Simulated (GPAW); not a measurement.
# B/Cu(111): dipole along the normal against field, fitted and tested on a withheld row

System: B/Cu(111), 4 Cu and 1 B in the cell. Cell as run: a = 2.553, b = 2.553, c = 25.832 Å, angles 90.0, 90.0, 60.0°, 5 atoms. From the study “Screening of a field by B/Cu(111)”.

Method: GPAW, PAW setups; slab in vacuum, relaxation; induced dipole against applied field (GPAW 26.7.0). Settings shared by all rows: cutoff 500 eV. The in-plane lattice was kept as typed, which isn't the functional's own and leaves some strain; spin-orbit coupling and temperature are left out.

Results; the value marked ? is withheld:

| field (V/Å) | dipole along the normal (e·Å) |
| --- | --- |
| -0.2 | -0.0898 |
| -0.1 | -0.0561 |
| -0.05 | -0.0393 |
| 0 | -0.0219 |
| 0.05 | -0.0056 |
| 0.1 | 0.0112 |
| 0.2 | ? |
| 0.3 | 0.0787 |

**Question.** Choose a law, fit it, and give the withheld dipole along the normal (field = 0.2 V/Å).

**Law.** In a weak field the induced dipole is proportional to the field, so the points should lie on a straight line whose intercept is the permanent dipole. In symbols, p = c0 + c1 F, with dipole along the normal in e·Å.

**Fit.** Least squares on 7 rows: the means are 0.0142857 for F and -0.0175429 for the value; the sums about the means are Sxx = 0.153571 and Sxy = 0.0517393. So c1 = Sxy/Sxx = 0.336907 and c0 = -0.0175429 − c1 × 0.0142857 = -0.022356.

| field (V/Å) | computed | fit | computed − fit |
| --- | --- | --- | --- |
| -0.2 | -0.0898 | -0.08974 | -0.00006 |
| -0.1 | -0.0561 | -0.05605 | -0.00005 |
| -0.05 | -0.0393 | -0.03920 | -0.00010 |
| 0 | -0.0219 | -0.02236 | 0.00046 |
| 0.05 | -0.0056 | -0.00551 | -0.00009 |
| 0.1 | 0.0112 | 0.01133 | -0.00013 |
| 0.3 | 0.0787 | 0.07872 | -0.00002 |

The slope, 0.337 e Å²/V, is the response of the cell; times 14.40 eV Å it is a polarisability volume α of 4.85 Å³. Over the cell's area of 5.643 Å², 4πα/A = 10.8 Å, which in a slab model is d (1 − 1/ε).

**Prediction.** At field = 0.2 V/Å the law predicts 0.04503 e·Å. The computed value is 0.0449 e·Å, 0.00013 below the prediction (0.3 % of it). The row lies between fitted rows, so this is an interpolation. The miss is smaller than the rms residual of the fit, 0.00019.

Measured cost of this study's runs, whether or not they are used above (GPAW, whole script, PBE, Cu4B, 5 atoms, k-mesh 14×14, cutoff 500 eV): 8 runs, 2.3 to 11 min each, on 1 thread of AMD EPYC 9R14 (Zen 4), shared host.

[Hosts, paths, dates, database ids (printed as entryN), source tags and the programs' standing remarks are cut or masked in the printed files.]
